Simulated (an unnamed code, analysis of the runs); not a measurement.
# A defect in a wire: (5,5) C nanotube, O in place of one C, part 3 of 3

What does the defect do to the conductance?

unnamed code; DFT PBE, plane waves, PAW; relaxation of a wire's period (the session's first sound run).

So far, conductance of the lead as this run defines it (G₀): step 3 (bands of the perfect wire) 2.00.

## (5) Transmission

This step: DFT PBE, plane waves, PAW; transmission of a junction in a wire (unnamed code).

The cell is now read as a scatterer between two semi-infinite leads, named by two sites one period apart. The scattering states in its self-consistent potential are matched to the leads' states at each energy. One point across is taken, as for a wire in vacuum.

File input.yaml:

```yaml
crystal:
  lattice:
    - [13.58, 0.0, 0.0]
    - [0.0, 13.543, 0.0]
    - [0.0, 0.0, 22.191600525]
  atoms:
    - { symbol: C, position: [0.731233563, 0.603272238, -1.0e-10] }
    - { symbol: C, position: [0.75304852, 0.500075402, -1.0e-10] }
    - { symbol: C, position: [0.24695148, 0.499924598, 0.0555555559] }
    - { symbol: C, position: [0.268766437, 0.396727762, 0.0555555559] }
    - { symbol: C, position: [0.330722799, 0.688588109, 0.0555555559] }
    - { symbol: C, position: [0.421793399, 0.741394448, 0.0555555559] }
    - { symbol: C, position: [0.421772649, 0.258507556, 0.0555555559] }
    - { symbol: C, position: [0.526405849, 0.247529145, 0.0555555559] }
    - { symbol: C, position: [0.626614264, 0.71989074, 0.0555555559] }
    - { symbol: C, position: [0.704773123, 0.649279871, 0.0555555559] }
    - { symbol: C, position: [0.704702633, 0.350892778, 0.0555555559] }
    - { symbol: C, position: [0.747494885, 0.447258868, 0.0555555559] }
    - { symbol: C, position: [0.252505115, 0.552741132, -1.0e-10] }
    - { symbol: C, position: [0.295297367, 0.649107222, -1.0e-10] }
    - { symbol: C, position: [0.295226877, 0.350720129, -1.0e-10] }
    - { symbol: C, position: [0.373385736, 0.28010926, -1.0e-10] }
    - { symbol: C, position: [0.473594151, 0.752470855, -1.0e-10] }
    - { symbol: C, position: [0.578227351, 0.741492444, -1.0e-10] }
    - { symbol: C, position: [0.578206601, 0.258605552, -1.0e-10] }
    - { symbol: C, position: [0.669277201, 0.311411891, -1.0e-10] }
    - { symbol: C, position: [0.731233563, 0.603272238, 0.1111111109] }
    - { symbol: C, position: [0.75304852, 0.500075402, 0.1111111109] }
    - { symbol: C, position: [0.24695148, 0.499924598, 0.1666666669] }
    - { symbol: C, position: [0.268766437, 0.396727762, 0.1666666669] }
    - { symbol: C, position: [0.330722799, 0.688588109, 0.1666666669] }
    - { symbol: C, position: [0.421793399, 0.741394448, 0.1666666669] }
    - { symbol: C, position: [0.421772649, 0.258507556, 0.1666666669] }
    - { symbol: C, position: [0.526405849, 0.247529145, 0.1666666669] }
    - { symbol: C, position: [0.626614264, 0.71989074, 0.1666666669] }
    - { symbol: C, position: [0.704773123, 0.649279871, 0.1666666669] }
[... 144 atom lines left out ...]
    - { symbol: C, position: [0.295226877, 0.350720129, 0.8888888889] }
    - { symbol: C, position: [0.373385736, 0.28010926, 0.8888888889] }
    - { symbol: C, position: [0.473594151, 0.752470855, 0.8888888889] }
    - { symbol: C, position: [0.578227351, 0.741492444, 0.8888888889] }
    - { symbol: C, position: [0.578206601, 0.258605552, 0.8888888889] }
    - { symbol: C, position: [0.669277201, 0.311411891, 0.8888888889] }
kpoints:
  mp_grid: { grid: [1, 1, 4] }
scf:
  occupations: { method: fermi_dirac, width: 0.05 }
hamiltonian:
  xc: pbe
output:
  transmission:
    e_range: [-1.5, 1.5]
    de: 0.035
    kmesh: [1, 1]
    reduced_basis: true
    leads: [[160, 0]]
  dos: { projected: true, e_range: [-4, 3] }
  write_potential: true
  write_density: true
  volumetric_format: npy
  elf: true
```

Run with:

```console
> dft run input.yaml --threads 16 --pin off --max-ram 61440MiB --backend cuda --events-out ev --progress --plain --runs-dir out
```

Numbers of over 12 decimals in the logs are rounded to 6 here.

What it wrote:

```text
[...]
Crystal: 180 atoms, lattice volume = 4081.345 Å³
Basis set: ecut = 420 eV, 79803 PW (Γ)
Bands: 541, of which v1, the nominal top of the filled ones, is band 361 counted from 1 (360 counted from 0)
Symmetry: 1 space group operations
[...]
k-points: 3 of 4 (time reversal used)
[...]
SCF iter   1: F=—  HF=-45450.490227 eV  |F-HF|=—  |Δ(HF+E_count)|=         —  Δρ=3.50e-3  dr2=6.21e-1  ethr=1.77e-3  ⟨swp⟩=7.0  Hψ=7668  notcnv=0  defer=435
[...]
SCF iter   8: F=-45450.524418 eV  HF=-45450.524418 eV  |F-HF|=2.62e-8  |Δ(HF+E_count)|=   1.47e-7  Δρ=1.04e-6  dr2=4.18e-8  ethr=1.39e-11  ⟨swp⟩=32.3  Hψ=13725  notcnv=0
SCF 1 converged in 8 iterations: F = -45450.524418 eV  dr2 = 4.18e-8
[...]
transmission: 4 of 33 steps passed
transmission: 7 of 33 steps passed
[...]
transmission: 33 of 33 steps passed
[...]
SCF converged after 8 iterations
[...]
--- Transmission ---
  basis      : 1609 plane waves across, 33 finite elements along
  points     : 1, standing for a mesh of 1 x 1
  on the GPU : 1 of these points
[...]
crystal 0  : C20, at the sites [160, 0], period 2.4657 Å, over 14.79 Å; its Hamiltonian steps by up to 21.1 meV
[...]
filled         : 21.6 meV over the level at which it is neutral
    channels       : 2.000000e0 a spin
[...]
junction   : crystal 0 to crystal 0, -0.09 to 19.64 Å
    transmission   : 1.557499e0 a spin
    conductance    : 6.0563e13 S/m² at 300 K (6.0588e13 on every other energy)
    error estimate : 0.0 % from the energy spacing and 0.0 % from band edges of the leads and from resonances (wavevectors taken as independent; lower de), 8.7 % from the steps of its leads' Hamiltonians or their offsets (lay more layers), 3.5 % from the distance to neutral
    resistance     : 3.9987e-3 Ω µm² beyond half of each lead's own
```

It took 3 min on 1 × NVIDIA GB200 with 16 threads of Arm Neoverse V2, shared host; peak memory 22 GiB.

Numbers from this step:

- energy at zero smearing: -45450.5064 eV
- transmission at the Fermi level (a spin, zone mean): 1.557
- potential step in the lower lead: 21.1 meV
- conductance of the junction: 1.438 G₀

The transmission, one spin by energy, zero at the Fermi level:

```tsv
energy (eV)	transmission, one spin
-1.500	3.17
-1.395	1.96
-1.290	1.92
-1.185	1.87
-1.115	1.82
-1.010	1.73
-0.905	1.61
-0.800	1.45
-0.695	1.26
-0.590	1.09
-0.485	1.00
-0.415	1.01
-0.310	1.11
-0.205	1.26
-0.100	1.39
0.005	1.56
0.110	1.62
0.215	1.69
0.285	1.73
0.390	1.77
0.495	1.81
0.600	1.83
0.705	1.86
0.810	1.88
0.915	1.91
0.985	1.92
1.090	1.71
1.195	6.68
1.300	7.16
1.405	7.95
```

Open channels of the lead, one spin against energy, zero at the Fermi level:

```tsv
energy (eV)	open channels of the lead, one spin
-1.50	6
-1.40	2
-1.29	2
-1.19	2
-1.08	2
-0.97	2
-0.87	2
-0.77	2
-0.69	2
-0.59	2
-0.48	2
-0.38	2
-0.28	2
-0.17	2
-0.07	2
0.01	2
0.04	2
0.14	2
0.25	2
0.35	2
0.46	2
0.56	2
0.67	2
0.74	2
0.84	2
0.95	2
1.05	2
1.16	6
1.26	10
1.37	10
1.48	9
```

By hand: the program gives 6.0563 × 10^13 S/m² over the cell's cross-section of 183.91 Å² = 1.839 × 10^-18 m², so one cell conducts 1.114 × 10^-4 S. Divided by G0 = 2e²/h = 7.748 × 10^-5 S this is 1.44 G0, a resistance of 8.98 kΩ.

The conductance is 1.44 G₀, with 2 channels a spin open in the lead. The lead's Hamiltonian steps by 21.1 meV, which the program lets pass, though it counts in the error estimate. The largest term of the program's error estimate is 9 %, from the steps of its leads' Hamiltonians or their offsets.

## (6) Conductance and thermopower from T(E)

This step: Landauer integrals over the computed T(E), interpolated linearly between its energies (analysis of the runs above).

Conductance and thermopower are moments of T(E) over the thermal window; sliding the window along E stands for a gate that leaves T(E) rigid.

Numbers from this step:

```yaml
conductance_at_300_k_interpolated_from_t_e: 1.486 G₀
thermopower_at_300_k: -8.395 μV/K
lorenz_number_over_l0: 0.9988
```

T(E) held rigid; rough near sharp steps of T(E). Conductance at 300 K against shift of the leads' level:

```tsv
shift of the leads' level (eV)	conductance at 300 K (G₀)
-1.150	1.84
-1.050	1.76
-0.950	1.66
-0.800	1.44
-0.700	1.27
-0.600	1.11
-0.500	1.02
-0.400	1.03
-0.250	1.19
-0.150	1.32
-0.050	1.41
0.050	1.57
0.150	1.65
0.250	1.71
0.400	1.77
0.500	1.81
0.600	1.83
0.700	1.86
0.800	1.88
0.950	1.89
1.050	1.79
1.150	4.29
```

T(E) held rigid; rough near sharp steps of T(E). Thermopower at 300 K against shift of the leads' level:

shift of the leads' level (eV), thermopower at 300 K (μV/K) and a bar from the least value:
```
   -1.150        2.6 ###########################
   -1.050        3.7 ###########################
   -1.000        4.5 ############################
   -0.900        6.3 ############################
   -0.850        7.4 #############################
   -0.750        9.4 ##############################
   -0.650        9.8 ##############################
   -0.600        8.6 #############################
   -0.500        2.8 ###########################
   -0.450       -1.0 #########################
   -0.350       -6.6 #######################
   -0.300       -7.8 ######################
   -0.200       -7.6 ######################
   -0.100       -4.5 ########################
   -0.050       -5.3 #######################
    0.050       -5.7 #######################
    0.100       -3.7 ########################
    0.200       -2.6 #########################
    0.300       -2.0 #########################
    0.350       -1.7 #########################
    0.450       -1.3 #########################
    0.500       -1.2 #########################
    0.600       -1.0 #########################
    0.650       -0.9 #########################
    0.750       -0.9 #########################
    0.850       -0.8 #########################
    0.900       -0.1 ##########################
    1.000        4.7 ############################
    1.050      -30.1 #############
    1.150      -59.3
```

The two levels move by half the bias each and T(E) is held rigid. Table of current from the zero-bias T(E) by bias:

```tsv
bias (V)	current from the zero-bias T(E) (μA)
0.000	0
0.100	11.5
0.200	23.1
0.300	34.6
0.400	46.1
0.500	57.4
0.600	68.6
0.700	79.6
0.800	90.5
0.900	101
1.000	112
1.100	123
1.200	135
1.300	146
1.400	158
1.500	170
1.600	183
1.700	196
1.800	210
1.900	223
2.000	237
```

By hand, Mott's formula: S = −(π²k²T/3e) d ln T/dE, and π²k²T/3e = 7.33 μV/K × eV at 300 K. The computed T is 1.42 at -0.065 eV and 1.60 at +0.075 eV, so d ln T/dE ≈ 0.834 per eV and S ≈ -6.11 μV/K, against -8.39 from the integrals. The two differ since ln T is not straight over the thermal window.

The thermopower is -8.39 μV/K. The Lorenz ratio is 1.00, where the Wiedemann-Franz law gives 1. Moving the level by up to 0.1 eV either way gives -8.4 to -3.7 μV/K.

## (7) What came out

```json
{
  "conductance of the perfect wire": "2.00 G₀",
  "conductance, O in place of one C": "1.44 G₀",
  "thermopower, O in place of one C": "-8.39 μV/K"
}
```

Summed over the computed window, 78 % of the lead's open channels pass the defect; the conductance at 300 K is 1.44 G₀. With O in place of one C, 76 % of the conductance of that run's own lead (1.90 G₀) is left. A plain interpolation of the computed T(E) gives 1.49 G₀ for that run; the program's 1.44 G₀ comes from its own average, which also places band edges between the computed energies. Transport is coherent and elastic here: the atoms are frozen, so scattering by vibrations plays no part.

[Logs are printed without paths, hosts, clocks, repeated set-up lines and the standing remarks that a program may print on its own settings, such as how far it seeks lower states.]

[Hosts, paths, dates, database ids (printed as entryN), source tags and the programs' standing remarks are cut or masked in the printed files.]
